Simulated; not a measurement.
## 1T-MnCl2 monolayer in a perpendicular field

Wanted: the out-of-plane response of the 1T-MnCl2 monolayer. A positive field points along +c.

Program: an electronic-structure code. Level of theory: plane-wave DFT, PBE-D4, built-in PAW. Results are calculated unless marked as measured.

This is a report of a sequence of runs, with most program output left out.

**1. The structure**

The cell holds 3 atoms: 2 Cl and 1 Mn. Cell: a = 3.720 Å, b = 3.720 Å, c = 34.959 Å, α = 90.0°, β = 90.0°, γ = 120.0°. Vacuum lies along c.

**2. Relaxation**

The starting cell is a guess, so the in-plane lattice and the atoms are relaxed first, with the slab cut off from its images along the normal.

input.yaml

```yaml
crystal:
  lattice:
    - [3.72, 0.0, 0.0]
    - [-1.86, 3.2216145021, 0.0]
    - [0.0, 0.0, 34.9587345402]
  atoms:
    - { symbol: Cl, position: [0.6666666667, 0.3333333333, 0.471985048] }
    - { symbol: Mn, position: [0.0, 0.0, 0.5], spin: 4.0 }
    - { symbol: Cl, position: [0.3333333333, 0.6666666667, 0.528014952] }
  periodic: [true, true, false]
magnetization:
  spin_polarized: true
kpoints:
  mp_grid: { grid: [12, 12, 1] }
hamiltonian:
  xc: pbe
  dispersion: d4
scf:
  occupations: { method: fermi_dirac, width: 0.05 }
  convergence: { dr2_threshold: 1.0e-09 }
relax:
  f_tol: 0.004
  max_steps: 90
  cell: {}
output:
  write_potential: true
  write_density: true
  volumetric_format: npy
```

On the command line:

```bash
$ dft run input.yaml --threads 2 --pin off --max-ram 3072MiB --backend cpu --events-out ev --progress --plain --runs-dir out
```

Elapsed: 59 s, on 2 threads of Arm Neoverse V2, shared host; peak memory 0.79 GiB.

Step by step:

| step | energy less that of the first step (eV) | largest force component (eV/Å) | volume (Å³) |
| --- | --- | --- | --- |
| 1 | 0.0000 | 3.2105 | 418.96 |
| 2 | -0.9038 | 1.3758 | 421.69 |
| 3 | -1.1602 | 0.2181 | 411.84 |
| 4 | -1.1694 | 0.0052 | 407.52 |
| 5 | -1.1696 | 0.0077 | 406.38 |
| 6 | -1.1697 | 0.0010 | 405.46 |
| 7* | -1.1694 | 0.0011 | 405.46 |

Relaxation steps marked * repeat the geometry before them on a plane-wave basis chosen anew for their cell, so energy and pressure can jump there.

The run keeps the 12 symmetry operations that it works with, so distortions that break them were not tested.

| cell as run | before | after | change |
| --- | --- | --- | --- |
| a (Å) | 3.720 | 3.660 | -1.6 % |
| b (Å) | 3.720 | 3.660 | -1.6 % |

The atoms that moved most (Å, along periodic axes as changes of fractional coordinates times the final cell, across vacuum about the mean position):

| atom | dx | dy | dz | length |
| --- | --- | --- | --- | --- |
| Cl3 | 0.000 | 0.000 | 0.419 | 0.419 |
| Cl1 | 0.000 | 0.000 | -0.419 | 0.419 |

The relaxed structure:

```xyz
3
Lattice="3.6596 0.0000 0.0000 -1.8298 3.1693 0.0000 0.0000 0.0000 34.9587" Properties=species:S:1:pos:R:3
Cl    1.8298    1.0564   16.0815
Mn    0.0000    0.0000   17.4794
Cl    0.0000    2.1129   18.8773
```

This step gave:

- total moment: 5.000 μB
- site moments: 0.1190, 4.369, 0.1190 μB

Site moment by atom:

| atom | site moment (μB) |
| --- | --- |
| Cl1 | 0.12 |
| Mn2 | 4.37 |
| Cl3 | 0.12 |

The lattice constant a goes from 3.720 to 3.660 Å.

**3. Single point, field 0**

A sawtooth potential applies the field, turning back in the middle of the vacuum. With the dipole correction the typed value is the field outside the slab. The induced dipole is small, so the SCF threshold is tight.

The cell differs from the one that the last finished run ended in (c 34.959 → 20.796 Å).

input.yaml

```yaml
crystal:
  lattice:
    - [3.6595949929, 0.0, 0.0]
    - [-1.8297974965, 3.1693022314, 0.0]
    - [0.0, 0.0, 20.7957810421]
  atoms:
    - { symbol: Cl, position: [0.6666666667, 0.3333333333, 0.4327800904], spin: 0.12 }
    - { symbol: Mn, position: [0.0, 0.0, 0.5], spin: 4.37 }
    - { symbol: Cl, position: [0.3333333333, 0.6666666667, 0.5672199096], spin: 0.12 }
magnetization:
  spin_polarized: true
kpoints:
  mp_grid: { grid: [18, 18, 1] }
  band_path:
    path: [[0, 0, 0], [0.5, 0, 0], [0.33333333, 0.33333333, 0], [0, 0, 0]]
    npoints: 16
hamiltonian:
  xc: pbe
  dispersion: d4
scf:
  occupations: { method: fermi_dirac, width: 0.05 }
  convergence: { dr2_threshold: 1.0e-10 }
efield:
  axis: 3
  dipole_correction: true
  ramp_position: 0.97
  ramp_width: 0.06
  amplitude: 0
output:
  dos: { projected: true, e_range: [-6, 5] }
  bader: true
  write_potential: true
  write_density: true
  volumetric_format: npy
  elf: true
```

It took 37 s on 2 threads; peak memory 0.74 GiB.

This step gave:

```yaml
dipole_along_the_normal: -4.95e-8 e·Å
gap_along_the_path: 1.705 eV
ionisation_energy_upper_face: 6.268 eV
electron_affinity_upper_face: 4.563 eV
gap_the_smaller_of_path_and_mesh: 1.705 eV
```

Running mean over a fixed 2.7 Å (it still follows the layers) of the planar mean; the ramp of the sawtooth is left out. Electron's electrostatic potential energy less the Fermi level against z:

z (Å), electron's electrostatic potential energy less the Fermi level (eV) and a bar from the least value:
```
     2.89       5.41 ##############################
     3.32       5.41 ##############################
     3.75       5.41 ##############################
     4.04       5.41 ##############################
     4.48       5.41 ##############################
     4.91       5.41 ##############################
     5.34       5.41 ##############################
     5.78       5.40 ##############################
     6.07       5.39 ##############################
     6.50       5.32 ##############################
     6.93       5.00 #############################
     7.37       3.88 ##########################
     7.80       2.11 #####################
     8.23       0.41 #################
     8.52      -0.65 ##############
     8.95      -2.64 #########
     9.39      -4.67 ####
     9.82      -5.83 #
    10.25      -6.12 
    10.54      -6.12 
    10.98      -5.83 #
    11.41      -4.67 ####
    11.84      -2.64 #########
    12.28      -0.65 ##############
    12.56       0.41 #################
    13.00       2.11 #####################
    13.43       3.88 ##########################
    13.86       5.00 #############################
    14.30       5.32 ##############################
    14.73       5.39 ##############################
    15.02       5.40 ##############################
    15.45       5.41 ##############################
    15.89       5.41 ##############################
    16.32       5.41 ##############################
    16.75       5.41 ##############################
    17.04       5.41 ##############################
    17.47       5.41 ##############################
    17.91       5.41 ##############################
```

The density of states has structure finer than the step of the table below, so its rows give means over 0.25 eV, whole bins alone (the curve runs from -6 to 2.82 eV). Peaks (eV: height): total -5.420: 24.7, -4.570: 9.57, -3.820: 10.1, -1.230: 8.20, -1.070: 9.04, 1.770: 21.6, 2.240: 9.90; up -5.420: 23.1, -4.570: 8.83, -3.160: 5.95, -2.800: 7.26, -2.360: 7.84, -1.230: 8.20, -1.070: 9.04; down -5.150: 5.67, -5.010: 5.65, -3.820: 8.34, 1.770: 21.6, 2.240: 9.90.

Table of density of states by energy, zero at the Fermi level of the run, which the smearing sets inside the gap; means over each step; values in states/eV a cell:

| energy (eV) | total | up | down |
| --- | --- | --- | --- |
| -5.75 | 2.41 | 1.84 | 0.567 |
| -5.50 | 5.04 | 3.73 | 1.31 |
| -5.25 | 3.42 | 1.19 | 2.23 |
| -5.00 | 3.44 | 0.876 | 2.56 |
| -4.75 | 4.50 | 3.67 | 0.832 |
| -4.50 | 4.21 | 3.45 | 0.768 |
| -4.25 | 2.61 | 1.28 | 1.33 |
| -4.00 | 5.95 | 2.39 | 3.56 |
| -3.75 | 5.97 | 1.58 | 4.39 |
| -3.50 | 3.63 | 1.01 | 2.61 |
| -3.25 | 3.70 | 1.78 | 1.93 |
| -3.00 | 1.95 | 0.396 | 1.56 |
| -2.75 | 4.09 | 4.03 | 0.0621 |
| -2.50 | 5.69 | 5.69 | 0 |
| -2.25 | 1.79 | 1.79 | 0 |
| -2.00 | 0 | 0 | 0 |
| -1.75 | 0 | 0 | 0 |
| -1.50 | 0 | 0 | 0 |
| -1.25 | 3.53 | 3.53 | 0 |
| -1.00 | 4.59 | 4.59 | 0 |
| -0.75 | 0.0761 | 0.0761 | 0 |
| -0.50 | 0 | 0 | 0 |
| -0.25 | 0 | 0 | 0 |
| 0.00 | 0 | 0 | 0 |
| 0.25 | 0 | 0 | 0 |
| 0.50 | 0 | 0 | 0 |
| 0.75 | 0.114 | 0 | 0.114 |
| 1.00 | 1.68 | 0 | 1.68 |
| 1.25 | 2.54 | 0 | 2.54 |
| 1.50 | 2.70 | 0 | 2.70 |
| 1.75 | 5.67 | 0 | 5.67 |
| 2.00 | 0.547 | 0 | 0.547 |
| 2.25 | 5.46 | 0 | 5.46 |
| 2.50 | 2.25 | 0 | 2.25 |

Projected DOS per atom over height of the atomic layer and energy from the Fermi level. Layers: Cl Mn Cl from below.

Ten even steps from '0' (0.00 states/eV) to '9' (4.10 states/eV), each cell a mean:
```
010
080
070
050
040
000
000
000
000
242
010
000
020
090
222
303
616
313
333
313
313
111
```
Columns: height of the atomic layer (Å) from 9 to 11.8; rows upwards: energy from the Fermi level (eV) from -5.96 to 2.77.

Projected DOS per atom, spin up over height of the atomic layer and energy from the Fermi level. Layers: Cl Mn Cl from below.

Ten even steps from '0' (0.00 states/eV) to '9' (4.10 states/eV), each cell a mean:
```
000
000
000
000
000
000
000
000
000
242
010
000
020
090
020
101
101
101
333
111
212
101
```
Columns: height of the atomic layer (Å) from 9 to 11.8; rows upwards: energy from the Fermi level (eV) from -5.96 to 2.77.

Projected DOS per atom, spin down over height of the atomic layer and energy from the Fermi level. Layers: Cl Mn Cl from below.

Ten even steps from '_' (0.00 states/eV) to '@' (3.38 states/eV), each cell a mean:
```
__::__
__@@__
__%%__
__##__
__==__
______
______
______
______
______
______
______
______
______
::__::
--__--
++..++
::__::
..__..
--__--
..__..
______
```
Columns: height of the atomic layer (Å) from 9 to 11.8; rows upwards: energy from the Fermi level (eV) from -5.96 to 2.77.

Deep bands are left out, so band numbers here count from the lowest band kept and differ from the log's. The electronic bands at the labelled points (eV, zero at the Fermi level of the run, which the smearing sets inside the gap; # counts the bands kept):

| point | up #8 | up #9 | up #10 | up #11 | down #7 | down #8 | down #9 | down #10 |
| --- | --- | --- | --- | --- | --- | --- | --- | --- |
| Γ | -2.95 | -2.51 | -0.86 | -0.86 | 1.19 | 1.19 | 1.44 | 2.28 |
| halfway | -2.48 | -2.30 | -1.33 | -0.99 | 1.04 | 1.55 | 1.68 | 2.12 |
| M | -2.66 | -2.51 | -1.01 | -0.94 | 0.85 | 1.74 | 1.78 | 2.39 |
| halfway | -2.57 | -2.45 | -1.15 | -1.05 | 1.14 | 1.71 | 1.71 | 2.29 |
| K | -2.43 | -2.43 | -1.19 | -1.19 | 1.46 | 1.64 | 1.64 | 2.33 |
| halfway | -2.39 | -2.37 | -1.21 | -1.19 | 1.31 | 1.32 | 1.76 | 2.14 |
| Γ | -2.95 | -2.51 | -0.86 | -0.86 | 1.19 | 1.19 | 1.44 | 2.28 |

Spin density in the ca plane at fractional y = 0.000, with atoms of Mn within 0.2 Å of it.

Values in e/Å³, 6 rows by 16 columns, each cell a mean:
```
0.0 0.0 0.0 0.0 0.0 0.0 0.0 0.0 1.9 1.2 0.0 0.0 0.0 0.0 0.0 0.0
0.0 0.0 0.0 0.0 0.0 0.0 0.0 0.0 0.1 0.1 0.0 0.0 0.0 0.0 0.0 0.0
0.0 0.0 0.0 0.0 0.0 0.0 0.0 0.0 0.0 0.0 0.0 0.0 0.0 0.0 0.0 0.0
0.0 0.0 0.0 0.0 0.0 0.0 0.0 0.0 0.0 0.0 0.0 0.0 0.0 0.0 0.0 0.0
0.0 0.0 0.0 0.0 0.0 0.0 0.0 0.0 0.3 0.2 0.0 0.0 0.0 0.0 0.0 0.0
0.0 0.0 0.0 0.0 0.0 0.0 0.0 0.0 3.1 1.8 0.0 0.0 0.0 0.0 0.0 0.0
```
Columns run along c (16.0 Å, from fractional 0.08 to 0.85 of the cell), rows up along a (3.7 Å). Atoms in or near the plane, at fractional coordinates: Mn at (0.50, 0.00).

Valence density in the ca plane at fractional y = 0.000, with atoms of Mn within 0.2 Å of it. It is the smooth field of the valence electrons, not physical close to the nuclei.

Ten steps, logarithmic in the rise over the least value, from '0' (0 e/Å³) to '9' (24 e/Å³), each cell a mean:
```
00000000000000000000014897410000000000000000
00000000000000000000012454210000000000000000
00000000000000000000111121111000000000000000
00000000000000000001111101111100000000000000
00000000000000000011211000122100000000000000
00000000000000000001111000111100000000000000
00000000000000000001111111111100000000000000
00000000000000000000011333110000000000000000
00000000000000000000013676310000000000000000
00000000000000000000014898410000000000000000
```
Columns run along c (16.0 Å, from fractional 0.08 to 0.85 of the cell), rows up along a (3.7 Å). Atoms in or near the plane, at fractional coordinates: Mn at (0.50, 0.00).

Electrostatic potential energy in the ca plane at fractional y = 0.000, with atoms of Mn within 0.2 Å of it. With pseudopotentials it is smooth inside the atoms' cores, unlike the true potential.

Ten even steps from '0' (-28 eV) to '9' (3 eV), each cell a mean:
```
99999999999999999999861000178999999999999999
99999999999999999999874101578999999999999999
99999999999999999999887656788999999999999999
99999999999999999998888888888899999999999999
99999999999999999998888888888899999999999999
99999999999999999998888888888899999999999999
99999999999999999999888777888999999999999999
99999999999999999999886323689999999999999999
99999999999999999999872000378999999999999999
99999999999999999999860000068999999999999999
```
Columns run along c (16.0 Å, from fractional 0.08 to 0.85 of the cell; values clipped at the 3rd and 97th percentile), rows up along a (3.7 Å). Atoms in or near the plane, at fractional coordinates: Mn at (0.50, 0.00).

The gap is 1.71 eV, with the valence edge 6.27 eV and the conduction edge 4.56 eV under the upper vacuum level.

**4. Single point, field 0.1 V/Å**

Changes to input.yaml since step 3:

```diff
@@ -27,6 +27,4 @@
   ramp_width: 0.06
-  amplitude: 0
+  amplitude: 0.1
 output:
-  dos: { projected: true, e_range: [-6, 5] }
-  bader: true
   write_potential: true
@@ -34,2 +32 @@
   volumetric_format: npy
-  elf: true
```

The job ended after 29 s (2 threads; peak memory 0.74 GiB; 57 s of CPU time).

The dipole is 0.0257 e·Å, and the gap 1.705 eV.

**5. Atoms held, field -0.1 V/Å**

Changes to input.yaml since step 4:

```diff
@@ -27,3 +27,3 @@
   ramp_width: 0.06
-  amplitude: 0.1
+  amplitude: -0.1
 output:
```

It took 29 s on 2 threads; peak memory 0.74 GiB; 57 s of CPU time.

The dipole is -0.0257 e·Å, and the gap 1.705 eV.

**6. Single point, field 0.5 V/Å**

Changes to input.yaml since step 5:

```diff
@@ -27,3 +27,3 @@
   ramp_width: 0.06
-  amplitude: -0.1
+  amplitude: 0.5
 output:
```

The job ended after 31 s (2 threads; peak memory 0.74 GiB).

The dipole is 0.128 e·Å, and the gap 1.702 eV.

**7. Single point, field -0.3 V/Å**

Changes to input.yaml since step 6:

```diff
@@ -27,4 +27,6 @@
   ramp_width: 0.06
-  amplitude: 0.5
+  amplitude: -0.3
 output:
+  dos: { projected: true, e_range: [-6, 5] }
+  bader: true
   write_potential: true
@@ -32 +34,2 @@
   volumetric_format: npy
+  elf: true
```

The job ended after 38 s (2 threads; peak memory 0.74 GiB).

The dipole is -0.0770 e·Å, and the gap 1.704 eV.

**8. Response, atoms held**

This step: plane-wave DFT, PBE-D4, built-in PAW; response to a field along the normal, atoms held.

The dipoles give the slope, and the difference of two potentials shows where the field is screened.

Numbers from this step:

- equivalent conductor thickness p/(ε₀AE): 4.004 Å
- distance between the outer atoms: 2.796 Å

Dipole of the cell against applied field:

| applied field (V/Å) | dipole of the cell (e·Å) |
| --- | --- |
| -0.300 | -0.0770 |
| -0.100 | -0.0257 |
| 0.000 | 0 |
| 0.100 | 0.0257 |
| 0.500 | 0.128 |

The total moment stays at 5 μB for applied field from -0.3 to 0.5 V/Å.

Local field over the applied field, running mean. From the potentials at -0.1 and 0.1 V/Å; running mean over 2.5 Å. Table of local field over applied field by z:

| z (Å) | local field over applied field |
| --- | --- |
| 4.04 | 1.000 |
| 4.33 | 1.000 |
| 4.77 | 0.999 |
| 5.05 | 0.999 |
| 5.49 | 0.996 |
| 5.78 | 0.991 |
| 6.07 | 0.982 |
| 6.50 | 0.953 |
| 6.79 | 0.916 |
| 7.08 | 0.858 |
| 7.51 | 0.738 |
| 7.80 | 0.645 |
| 8.23 | 0.501 |
| 8.52 | 0.410 |
| 8.81 | 0.333 |
| 9.24 | 0.248 |
| 9.53 | 0.215 |
| 9.82 | 0.196 |
| 10.25 | 0.183 |
| 10.54 | 0.183 |
| 10.98 | 0.196 |
| 11.26 | 0.215 |
| 11.55 | 0.248 |
| 11.99 | 0.333 |
| 12.28 | 0.410 |
| 12.56 | 0.501 |
| 13.00 | 0.645 |
| 13.29 | 0.738 |
| 13.72 | 0.858 |
| 14.01 | 0.916 |
| 14.30 | 0.953 |
| 14.73 | 0.982 |
| 15.02 | 0.991 |
| 15.31 | 0.996 |
| 15.74 | 0.999 |
| 16.03 | 0.999 |
| 16.46 | 1.000 |
| 16.75 | 1.000 |

Electrons, planar mean, per unit field. The induced electron density by z:

| z (Å) | induced electron density (e/Å³ per V/Å) |
| --- | --- |
| 4.04 | 3.7e-7 |
| 4.48 | 1.2e-6 |
| 4.91 | 3.7e-6 |
| 5.34 | 1.1e-5 |
| 5.78 | 3.5e-5 |
| 6.21 | 1.0e-4 |
| 6.64 | 2.9e-4 |
| 7.08 | 7.5e-4 |
| 7.51 | 0.00177 |
| 7.94 | 0.00324 |
| 8.38 | 0.00316 |
| 8.81 | 0.00146 |
| 9.24 | 3.3e-4 |
| 9.68 | -8.9e-4 |
| 10.11 | -7.8e-4 |
| 10.69 | 7.8e-4 |
| 11.12 | 8.9e-4 |
| 11.55 | -3.3e-4 |
| 11.99 | -0.00146 |
| 12.42 | -0.00316 |
| 12.85 | -0.00324 |
| 13.29 | -0.00177 |
| 13.72 | -7.5e-4 |
| 14.15 | -2.9e-4 |
| 14.59 | -1.0e-4 |
| 15.02 | -3.5e-5 |
| 15.45 | -1.1e-5 |
| 15.89 | -3.7e-6 |
| 16.32 | -1.2e-6 |
| 16.75 | -3.7e-7 |

By hand: between -0.1 and 0.1 V/Å the dipole changes by 0.05132 e·Å, a slope of 0.2566 e·Å²/V. A perfect conductor of thickness t has p = ε₀AEt, so t = 180.95 × 0.2566 / 11.598 = 4.00 Å (e/ε₀ = 180.95 V·Å, A in Å²).

The induced dipole is that of a conductor 4.00 Å thick.

**9. The same run with other settings**

This step: plane-wave DFT, PBE-D4, built-in PAW.

An input spoilt on purpose, to show how the run answers: it repeats the earlier run at 0.1 V/Å with efield.amplitude from 0.1 to 5.0, and scf.max_iter set to 50.

Changes to input.yaml since step 7:

```diff
@@ -22,2 +22,3 @@
   convergence: { dr2_threshold: 1.0e-10 }
+  max_iter: 50
 efield:
@@ -27,6 +28,4 @@
   ramp_width: 0.06
-  amplitude: -0.3
+  amplitude: 5.0
 output:
-  dos: { projected: true, e_range: [-6, 5] }
-  bader: true
   write_potential: true
@@ -34,2 +33 @@
   volumetric_format: npy
-  elf: true
```

Elapsed: 43 s, on 2 threads; peak memory 0.74 GiB; 82 s of CPU time.

| quantity | this run | earlier run | difference |
| --- | --- | --- | --- |
| dipole along the normal (e·Å) | 1.420 | 0.02566 | 1.4 |
| total moment (μB) | 5.000 | 5.000 | -1.7e-4 |

The applied field differs between the two, so the dipoles differ in any case.

In so strong a field the program warns of density in the ramp of the sawtooth; these numbers are not the system's.

**10. The same run with other settings**

This step: plane-wave DFT, PBE-D4, built-in PAW, but for the change named below.

Another changed input: it repeats the earlier run at 0.1 V/Å with magnetization from spin_polarized: true removed and scf.mixing.preconditioner to none.

input.yaml, the sections that differ from step 9:

```yaml
crystal:
  lattice:
    - [3.6595949929, 0.0, 0.0]
    - [-1.8297974965, 3.1693022314, 0.0]
    - [0.0, 0.0, 20.7957810421]
  atoms:
    - { symbol: Cl, position: [0.6666666667, 0.3333333333, 0.4327800904] }
    - { symbol: Mn, position: [0.0, 0.0, 0.5] }
    - { symbol: Cl, position: [0.3333333333, 0.6666666667, 0.5672199096] }
scf:
  occupations: { method: fermi_dirac, width: 0.05 }
  convergence: { dr2_threshold: 1.0e-10 }
  mixing: { preconditioner: none }
efield:
  axis: 3
  dipole_correction: true
  ramp_position: 0.97
  ramp_width: 0.06
  amplitude: 0.1
# kpoints, hamiltonian, output: as in step 9
# magnetization: removed
```

Wall time 12 s (2 threads); peak memory 0.51 GiB; 24 s of CPU time.

| quantity | this run | earlier run | difference |
| --- | --- | --- | --- |
| dipole along the normal (e·Å) | 0.02635 | 0.02566 | 6.9e-4 |
| total moment (μB) | 0 | 5.000 | -5.0 |

What moves beyond 0.01 in its unit (for the dipole 0.5 % and 5e-5 e·Å): total moment (-5 μB) and dipole along the normal (+0.00069 e·Å).

The change shows in the results, which are not taken further.

**11. Outcome**

| Property | Result |
| --- | --- |
| gap without field | 1.71 eV |
| ionisation energy, upper face | 6.27 eV |
| electron affinity, upper face | 4.56 eV |
| equivalent conductor thickness, atoms held | 4.00 Å |

What this shows: The induced dipole equals that of a perfect conductor 4.00 Å thick, while the outer atoms lie 2.80 Å apart; an out-of-plane ε follows only once a thickness t is chosen, by 1 − 1/ε = 4.00 Å / t. The gap stays within 0.01 eV of 1.71 eV over the fields run, up to 0.5 V/Å in size. Semilocal functionals give gaps that are too small, and excitons are not included. The magnetic order is the one reached from the typed start; other orders were not compared.

[Logs are printed without paths, hosts, clocks, repeated set-up lines and the standing remarks that a program may print on its own settings, such as how far it seeks lower states.]

[Hosts, paths, dates, database ids (printed as entryN), source tags and the programs' standing remarks are cut or masked in the printed files.]

[Maps of the electrostatic potential energy from the program leave out the sawtooth potential of an applied field or a dipole correction, so their vacuum need not be flat; planar profiles and work functions include it.]

[The density of states shown here was stored with 400 of the rows of the run's finer table, so its peaks can read low, often by over a quarter, or be missed, and its means over a window can be off by a tenth or more.]
